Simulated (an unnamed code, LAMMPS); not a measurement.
# Liquid aqueous KCl at 333 K (171 atoms): from LDA to hybrid functionals, part 2 of 2

What does exact exchange change in liquid aqueous KCl at 333 K (171 atoms)?

unnamed code; Kohn-Sham DFT, PBE, PAW (set soft_2), plane waves.

The cell: 53 O, 106 H, 6 K and 6 Cl. The network of contacts between molecules at the start is that of the classical potential that made the cell. The functional has no dispersion term. The density was typed from a rule of thumb and may lie off the real one at this temperature. The Brillouin zone is sampled at Γ only, in a cell whose shortest periodic width is 12 Å.

So far. Step 11 (A run with a doubtful setting): The fault in the input: a hybrid on a k-mesh with support functions (hamiltonian.xc = "hse06", kpoints.mp_grid.grid = [2, 1, 1] and support_functions.accuracy = "low"). The fix is to run the hybrid at Γ alone. Step 12 (Changed: scf.n_extra_bands = 8): Forces differ from the reference by 0.018 meV/Å r.m.s., 0.0034 % of their size.

## 14. What the reference run shows

The comparisons rest on this run, so its electronic structure is set out here.

Neighbours are counted within 1.21 Å (H-O), 3.33 Å (O-K), 3.57 Å (Cl-K).

Length of the force by element and coordination:

| element | coordination | atoms | mean length of the force (eV/Å) | spread | least | most |
| --- | --- | --- | --- | --- | --- | --- |
| Cl | all | 6 | 0.338 | 0.125 | 0.242 | 0.597 |
| Cl | 0 | 1 | 0.281 | 0 | 0.281 | 0.281 |
| Cl | 1 | 3 | 0.373 | 0.159 | 0.247 | 0.597 |
| Cl | 2 | 2 | 0.315 | 0.0724 | 0.242 | 0.387 |
| H | all | 106 | 1.02 | 0.295 | 0.350 | 1.56 |
| K | all | 6 | 0.389 | 0.181 | 0.137 | 0.670 |
| K | 6 | 2 | 0.352 | 0.215 | 0.137 | 0.567 |
| K | 7 | 4 | 0.408 | 0.159 | 0.251 | 0.670 |
| O | all | 53 | 0.640 | 0.251 | 0.125 | 1.19 |
| O | 2 | 25 | 0.675 | 0.252 | 0.125 | 1.19 |
| O | 3 | 23 | 0.584 | 0.254 | 0.153 | 1.13 |
| O | 4 | 5 | 0.725 | 0.161 | 0.508 | 0.902 |

Löwdin charges by element and coordination (they lack the spilled electrons, 0.029 e an atom on average):

| element | coordination | atoms | mean charge (e) | spread | least | most |
| --- | --- | --- | --- | --- | --- | --- |
| Cl | all | 6 | -0.545 | 0.0288 | -0.583 | -0.491 |
| Cl | 0 | 1 | -0.530 | 0 | -0.530 | -0.530 |
| Cl | 1 | 3 | -0.532 | 0.0292 | -0.557 | -0.491 |
| Cl | 2 | 2 | -0.572 | 0.0109 | -0.583 | -0.561 |
| H | all | 106 | 0.383 | 0.0136 | 0.344 | 0.410 |
| K | all | 6 | 0.834 | 0.0063 | 0.827 | 0.845 |
| K | 6 | 2 | 0.833 | 0.0012 | 0.832 | 0.834 |
| K | 7 | 4 | 0.835 | 0.0076 | 0.827 | 0.845 |
| O | all | 53 | -0.704 | 0.0262 | -0.757 | -0.650 |
| O | 2 | 25 | -0.686 | 0.0207 | -0.719 | -0.650 |
| O | 3 | 23 | -0.718 | 0.019 | -0.757 | -0.681 |
| O | 4 | 5 | -0.731 | 0.0146 | -0.745 | -0.711 |

Density of states as counts of states in windows of 1 eV (from the Fermi level), total and the larger projections:

| from (eV) | to (eV) | total | O p | H s | Cl p | K p |
| --- | --- | --- | --- | --- | --- | --- |
| -14 | -13 | 8.3 | 0.0 | 0.4 | 0.0 | 0.0 |
| -13 | -12 | 3.7 | 0.0 | 0.1 | 0.0 | 0.1 |
| -12 | -11 | 25.1 | 0.2 | 0.0 | 0.0 | 24.7 |
| -11 | -10 | 10.9 | 0.2 | 0.0 | 0.0 | 10.7 |
| -10 | -9 | 0.0 | 0.0 | 0.0 | 0.0 | 0.0 |
| -9 | -8 | 2.0 | 1.4 | 0.6 | 0.0 | 0.0 |
| -8 | -7 | 50.2 | 33.9 | 14.8 | 0.4 | 0.1 |
| -7 | -6 | 52.8 | 36.3 | 15.2 | 0.3 | 0.1 |
| -6 | -5 | 1.1 | 0.7 | 0.3 | 0.0 | 0.0 |
| -5 | -4 | 16.3 | 12.4 | 1.8 | 0.2 | 0.0 |
| -4 | -3 | 51.4 | 39.9 | 3.9 | 1.7 | 0.1 |
| -3 | -2 | 37.5 | 31.3 | 1.6 | 1.2 | 0.0 |
| -2 | -1 | 93.6 | 69.7 | 0.7 | 21.4 | 0.1 |
| -1 | 0 | 48.1 | 38.9 | 0.2 | 8.4 | 0.0 |
| 0 | 1 | 1.0 | 1.0 | 0.0 | 0.0 | 0.0 |
| 1 | 3 | 0.0 | 0.0 | 0.0 | 0.0 | 0.0 |
| 3 | 4 | 2.0 | 0.1 | 0.9 | 0.0 | 0.0 |
| 4 | 5 | 0.5 | 0.0 | 0.2 | 0.0 | 0.0 |

The curve was stored every 0.100 eV, coarse against its broadening of 0.08 eV, so these counts are rough.

With fixed occupations the program's Fermi level is the highest filled level; weight inside the gap is the broadening of levels at its edges.

Between -26 and -14 eV lie 106 more states.

The levels nearest the highest filled one (over half full), pooled over k-points and spins:

| level less the highest filled one (eV) | occupation |
| --- | --- |
| -0.555 | 2 |
| -0.532 | 2 |
| -0.491 | 2 |
| -0.402 | 2 |
| -0.100 | 2 |
| 0 | 2 |
| 3.89 | 0 |
| 5.06 | 0 |
| 5.10 | 0 |
| 5.26 | 0 |
| 5.29 | 0 |
| 5.33 | 0 |

Electrostatic potential energy in the bc plane at fractional x = 0.020, with atoms of H and O and K within 0.2 Å of it. With pseudopotentials it is smooth inside the atoms' cores, unlike the true potential.

Values in eV, 13 rows by 16 columns, each cell a mean:
```
 -2 -12   2   0   2   4   4   3 -20 -23   1   4   4   5   5   4
 -7 -23   2   4   3  -4 -13 -22   0   4   4   4   4   5   5   4
  3   2   4   5   3  -7 -33  -9   3   4   4   4   4   5   5   5
  3   3   5   5   5   4   3   3   1   1   3   2 -21 -11   3   4
  2   2   4   5   5   5   4  -1 -26 -26  -1   4 -15 -22 -10   3
  4   4   2   4   5   5   4  -1 -23 -23   0   5   5   3   3   4
  2  -8 -22   2   4   4   4   4   2   3   4   5   5   5   4   4
-10 -20 -20   4   3   2   3   4   5   5   5   5   5   5  -2  -7
  3   4   4   4   3   3   4   4   5   4   4   5   5   5 -17 -28
  4   4  -2 -21 -19   1   5   5   4   1   1   4   5   4  -3  -6
  4   4   3  -7 -25  -1   4   4   4 -10 -10   3   4   4   3   3
  5   5   5   5   5   3   3   4   4   3   3   4   5   4  -3  -1
  4   5   5   4   5   4   3   4  -7 -10   2   4   5   5   3   3
```
Columns run along b (12.5 Å; values clipped at the 3rd and 97th percentile), rows up along c (12.5 Å). Atoms in or near the plane, at fractional coordinates: H at (0.62, 0.20), O at (0.94, 0.35), O at (0.55, 0.98), O at (0.79, 0.69), H at (0.86, 0.65), O at (0.40, 0.82), H at (0.46, 0.87), H at (0.05, 0.43), O at (0.27, 0.22), H at (0.20, 0.25), K at (0.55, 0.61).

Valence density in the bc plane at fractional x = 0.020, with atoms of H and O and K within 0.2 Å of it. It is the smooth field of the valence electrons, not physical close to the nuclei.

Ten steps, logarithmic in the rise over the least value, from '0' (0.0 e/Å³) to '9' (6.6 e/Å³), each cell a mean:
```
23443223444321012589974100000000000
46886322333211122467753100000000001
47886311112344555323211000000000001
24554200002468986410000000000000001
01221000001469985210000000011000000
00111000000246753100000001344310000
11111100000012221111100013688632000
12222110000011001345531014799863101
12222110000011002588863112566663100
01111100000000013688874101222221000
00112220000000001467642100000000000
01246642000000000122222221000000000
13578863100000011100123443100000000
35679963100011122110013443100012343
43455542100111122210011221000136887
42111111001111111110000000000137998
31000122333210000000000000000125775
10000246777521000001222100000013442
00000146899631000012465310000011110
00000024787520000013565310001122110
00000002343210000012332100001233321
10000000111000000011111000001223332
00000000111110001234431000000011221
00110012333211002478753100000000000
```
Columns run along b (12.5 Å), rows up along c (12.5 Å). Atoms in or near the plane, at fractional coordinates: H at (0.62, 0.20), O at (0.94, 0.35), O at (0.55, 0.98), O at (0.79, 0.69), H at (0.86, 0.65), O at (0.40, 0.82), H at (0.46, 0.87), H at (0.05, 0.43), O at (0.27, 0.22), H at (0.20, 0.25), K at (0.55, 0.61).

Mean Löwdin charges: Cl -0.55, H +0.38, K +0.83, O -0.70 e (they miss 0.96 % of the electrons, so they add up to more than the cell's charge). The largest share in the top eV of filled states is O p (82 % of the projected weight), and in the lowest eV of empty states H s (48 % of the projected weight).

## 15. Structure statistics

Bonds and neighbours are counted at the geometry of the runs.

Density 1.20 g/cm³, 11.37 Å³ an atom.

Pair distribution functions g(r), in bins of 0.2 Å:

| r (Å) | total | H-H | H-O | H-Cl | H-K | O-O | O-Cl |
| --- | --- | --- | --- | --- | --- | --- | --- |
| 0.90 | 2.62 | 0.00 | 6.80 | 0.00 | 0.00 | 0.00 | 0.00 |
| 1.10 | 2.97 | 0.00 | 7.75 | 0.00 | 0.00 | 0.00 | 0.00 |
| 1.30 | 0.00 | 0.00 | 0.00 | 0.00 | 0.00 | 0.00 | 0.00 |
| 1.50 | 0.02 | 0.00 | 0.06 | 0.00 | 0.00 | 0.00 | 0.00 |
| 1.70 | 1.50 | 2.85 | 1.07 | 0.00 | 0.00 | 0.00 | 0.00 |
| 1.90 | 0.36 | 0.22 | 0.69 | 0.33 | 0.00 | 0.00 | 0.00 |
| 2.10 | 0.45 | 0.62 | 0.29 | 2.44 | 0.00 | 0.00 | 0.00 |
| 2.30 | 0.70 | 1.05 | 0.29 | 4.26 | 0.00 | 0.00 | 0.00 |
| 2.50 | 0.60 | 1.19 | 0.26 | 0.21 | 0.21 | 0.25 | 0.00 |
| 2.70 | 0.86 | 1.06 | 0.39 | 0.68 | 0.33 | 2.03 | 0.00 |
| 2.90 | 0.97 | 0.85 | 0.86 | 0.29 | 0.85 | 1.44 | 0.57 |
| 3.10 | 0.98 | 0.69 | 1.15 | 0.25 | 1.41 | 0.97 | 3.27 |
| 3.30 | 1.33 | 0.93 | 1.67 | 0.66 | 2.68 | 1.01 | 3.18 |
| 3.50 | 1.30 | 1.16 | 1.29 | 1.30 | 2.31 | 1.60 | 1.36 |
| 3.70 | 1.08 | 1.09 | 1.19 | 1.34 | 0.88 | 1.04 | 0.18 |
| 3.90 | 1.04 | 1.12 | 1.01 | 1.05 | 1.11 | 1.13 | 0.47 |
| 4.10 | 1.03 | 1.08 | 1.05 | 0.73 | 1.23 | 0.94 | 0.43 |
| 4.30 | 1.03 | 1.11 | 1.05 | 0.92 | 0.53 | 0.99 | 1.06 |
| 4.50 | 0.99 | 0.98 | 0.99 | 0.90 | 0.54 | 1.27 | 0.72 |
| 4.70 | 0.98 | 1.04 | 0.95 | 0.99 | 0.82 | 0.93 | 1.19 |
| 4.90 | 0.93 | 0.95 | 0.87 | 1.31 | 0.55 | 0.92 | 1.73 |
| 5.10 | 0.98 | 0.92 | 1.06 | 1.21 | 0.93 | 0.72 | 1.11 |
| 5.30 | 0.96 | 0.99 | 0.94 | 0.56 | 1.69 | 0.82 | 1.03 |
| 5.50 | 0.96 | 0.97 | 0.95 | 0.92 | 1.21 | 0.86 | 0.81 |
| 5.70 | 0.96 | 0.92 | 0.97 | 0.90 | 0.75 | 1.08 | 1.36 |
| 5.90 | 0.99 | 0.96 | 1.02 | 1.29 | 0.83 | 1.10 | 0.77 |
| 6.10 | 1.02 | 1.08 | 0.94 | 0.92 | 0.92 | 1.10 | 1.23 |

Bonds by pair of elements; cutoffs follow the first minimum of g(r), held within bounds set by covalent radii, and pairs that aren't listed don't count as bonded:

| pair A-B | cutoff (Å) | bonds | mean length (Å) | spread (Å) | shortest (Å) | B about A | A about B |
| --- | --- | --- | --- | --- | --- | --- | --- |
| H-O | 1.21 | 106 | 1 | 0 | 1 | 1 | 2 |
| O-K | 3.33 | 33 | 2.88 | 0.142 | 2.67 | 0.623 | 5.5 |
| Cl-K | 3.57 | 7 | 3.34 | 0.127 | 3.19 | 1.17 | 1.17 |

How many atoms have how many bonded neighbours:

| element | mean | 0 | 1 | 2 | 3 | 4 | 6 | 7 |
| --- | --- | --- | --- | --- | --- | --- | --- | --- |
| Cl | 1.17 | 1 | 3 | 2 | 0 | 0 | 0 | 0 |
| H | 1 | 0 | 106 | 0 | 0 | 0 | 0 | 0 |
| K | 6.67 | 0 | 0 | 0 | 0 | 0 | 2 | 4 |
| O | 2.62 | 0 | 0 | 25 | 23 | 5 | 0 | 0 |

Hydrogen bonds between water molecules (O–O under 3.5 Å, H–O···O angle under 30°):

| hydrogen bonds to other water | molecules |
| --- | --- |
| 0 | 4 |
| 1 | 11 |
| 2 | 13 |
| 3 | 18 |
| 4 | 6 |
| 5 | 1 |

First shells of the ions:

| ion | count | shell | mean number |
| --- | --- | --- | --- |
| K | 6 | water O within 3.6 A | 6 |

First main peaks of g(r), for some of the pairs, lie near 1.6 Å (H-H), 1.0 Å (H-O), 2.2 Å (H-Cl), 3.4 Å (H-K), 2.7 Å (O-O) and 3.2 Å (O-Cl). By these cutoffs 50 % of Cl atoms have 1, all H atoms have 1, 67 % of K atoms have 7 and 47 % of O atoms have 2 bonded neighbours. The 53 water molecules hold 2.26 hydrogen bonds each to other water on average, with a mean O–O distance of 2.87 Å. Ion shells in this frame: K 6.0 (water O within 3.6 Å).

The surroundings of H99, which bears the longest force, nearest first, numbered as they follow in the input and with coordinates relative to it.

| atom | x | y | z | distance (Å) | bonds | Löwdin charge (e) | Fx | Fy | Fz (eV/Å) |
| --- | --- | --- | --- | --- | --- | --- | --- | --- | --- |
| H99 | 0.00 | 0.00 | 0.00 | 0.00 | 1 | 0.39 | -0.46 | -0.61 | 1.36 |
| O97 | -0.26 | -0.18 | 0.95 | 1.00 | 2 | -0.68 | 0.36 | 0.68 | -0.52 |
| H98 | -0.87 | -0.97 | 0.98 | 1.63 | 1 | 0.39 | 0.58 | 0.47 | -0.83 |
| H116 | -0.59 | 0.82 | -2.01 | 2.24 | 1 | 0.38 | 0.03 | 0.35 | -0.29 |
| H117 | 0.40 | 1.96 | -1.40 | 2.44 | 1 | 0.38 | -0.38 | -0.17 | -0.06 |
| H122 | -0.51 | 1.05 | 2.23 | 2.52 | 1 | 0.38 | -0.60 | 0.35 | 0.15 |
| O115 | -0.43 | 1.80 | -1.92 | 2.67 | 3 | -0.69 | 0.48 | -0.46 | 0.56 |
| H87 | 1.46 | -0.31 | 2.32 | 2.76 | 1 | 0.39 | 0.29 | -1.32 | 0.35 |
| O100 | 2.36 | -1.50 | -0.64 | 2.87 | 3 | -0.72 | 0.00 | -0.59 | -0.13 |
| H41 | -2.35 | 1.76 | 0.00 | 2.93 | 1 | 0.41 | 0.52 | 1.33 | -0.11 |
| O157 | -1.58 | -2.40 | 0.64 | 2.95 | 2 | -0.65 | -0.07 | -0.92 | 0.24 |
| O67 | 1.85 | 2.36 | -0.57 | 3.05 | 3 | -0.71 | 0.29 | -0.29 | 0.10 |
| H101 | 2.16 | -1.51 | -1.62 | 3.09 | 1 | 0.38 | 0.15 | -0.61 | 0.86 |
| O148 | -1.07 | -0.58 | -2.87 | 3.12 | 3 | -0.71 | 0.40 | -0.49 | -0.35 |

The column of bonds counts only the pairs H-O within 1.21 Å, O-K within 3.33 Å, Cl-K within 3.57 Å; other neighbours, such as metal atoms beside each other in a compound, aren't counted, and periodic images can show an atom twice.

## 16. Outcome

* free energy per atom: -277.7918 eV/atom
* pressure: -1.719 GPa
* r.m.s. force component: 0.5331 eV/Å
* gap (highest filled to lowest empty level): 3.885 eV
* wall time of the 9 DFT runs: 94 s

In words: In order of size, the gap is 3.57 eV (LDA), 3.83 eV (PBEsol), 3.89 eV (PBE), 4.49 eV (r2SCAN), 5.70 eV (HSE06), 5.92 eV (B3LYP) and 6.47 eV (PBE0). Among the changes of functional, dispersion, potentials or spin set against this reference that can be judged, functional PBE0 moves the forces most, by 345 meV/Å r.m.s. (65 %). Left aside here: functional HSE06, support functions (355 meV/Å). The gap changes by +1.81 eV with HSE06.

Between filled and empty levels lie 3.89 eV (at Γ alone); a semilocal functional tends to put such gaps too low. In a disordered cell it changes from sample to sample and from frame to frame. With the cutoffs above, 50 % of Cl atoms have 1, all H atoms have 1, 67 % of K atoms have 7 and 47 % of O atoms have 2 bonded neighbours. The 53 water molecules hold 2.26 hydrogen bonds each to other water on average, with a mean O–O distance of 2.87 Å.

**Limits.** The force components of 0.53 eV/Å r.m.s. hold both thermal displacement and the mismatch between the potential that made the cell and DFT, above all in bond lengths inside molecules. The pressure of -1.7 GPa is that of one thermal frame, in which the classical model's bond lengths enter as well as the volume, without the kinetic term and with the strain of bonds inside molecules.

Measured cost of this study's runs, whether or not they are used above (K6H106Cl6O53, 171 atoms), on shared hosts:

| program | run | level | k-mesh | cutoff | hardware | runs | wall time |
| --- | --- | --- | --- | --- | --- | --- | --- |
| unnamed code | SCF and DOS | PBE | 1×1×1 | 420 eV | 1 × NVIDIA H100 80GB HBM3 with 11 threads of AMD EPYC 7R13 (Zen 3) | 2 | 2.5 s each |
| unnamed code | SCF and DOS | HSE06 | 1×1×1 | 420 eV | 1 × NVIDIA H100 80GB HBM3 with 11 threads of AMD EPYC 7R13 (Zen 3) | 1 | 21 s |
| unnamed code | SCF and DOS | r2SCAN | 1×1×1 | 500 eV | 1 × NVIDIA H100 80GB HBM3 with 11 threads of AMD EPYC 7R13 (Zen 3) | 1 | 3.3 s |
| unnamed code | SCF and DOS | LDA | 1×1×1 | 420 eV | 1 × NVIDIA H100 80GB HBM3 with 11 threads of AMD EPYC 7R13 (Zen 3) | 1 | 2.2 s |
| unnamed code | SCF and DOS | HSE06, medium-accuracy support functions | 1×1×1 | 464 eV | 1 × NVIDIA H100 80GB HBM3 with 11 threads of AMD EPYC 7R13 (Zen 3) | 1 | 16 s |
| unnamed code | SCF and DOS | PBE0 | 1×1×1 | 420 eV | 1 × NVIDIA H100 80GB HBM3 with 11 threads of AMD EPYC 7R13 (Zen 3) | 1 | 21 s |
| unnamed code | SCF and DOS | PBEsol | 1×1×1 | 420 eV | 1 × NVIDIA H100 80GB HBM3 with 11 threads of AMD EPYC 7R13 (Zen 3) | 1 | 2.6 s |
| unnamed code | SCF and DOS | B3LYP | 1×1×1 | 420 eV | 1 × NVIDIA H100 80GB HBM3 with 11 threads of AMD EPYC 7R13 (Zen 3) | 1 | 23 s |
| unnamed code | SCF (ended with an error) | HSE06, low-accuracy support functions | – | – | 11 threads of AMD EPYC 7R13 (Zen 3) | 1 | 0.05 s |

[Logs are printed without paths, hosts, clocks, repeated set-up lines and the standing remarks that a program may print on its own settings, such as how far it seeks lower states.]

[Hosts, paths, dates, database ids (printed as entryN), source tags and the programs' standing remarks are cut or masked in the printed files.]
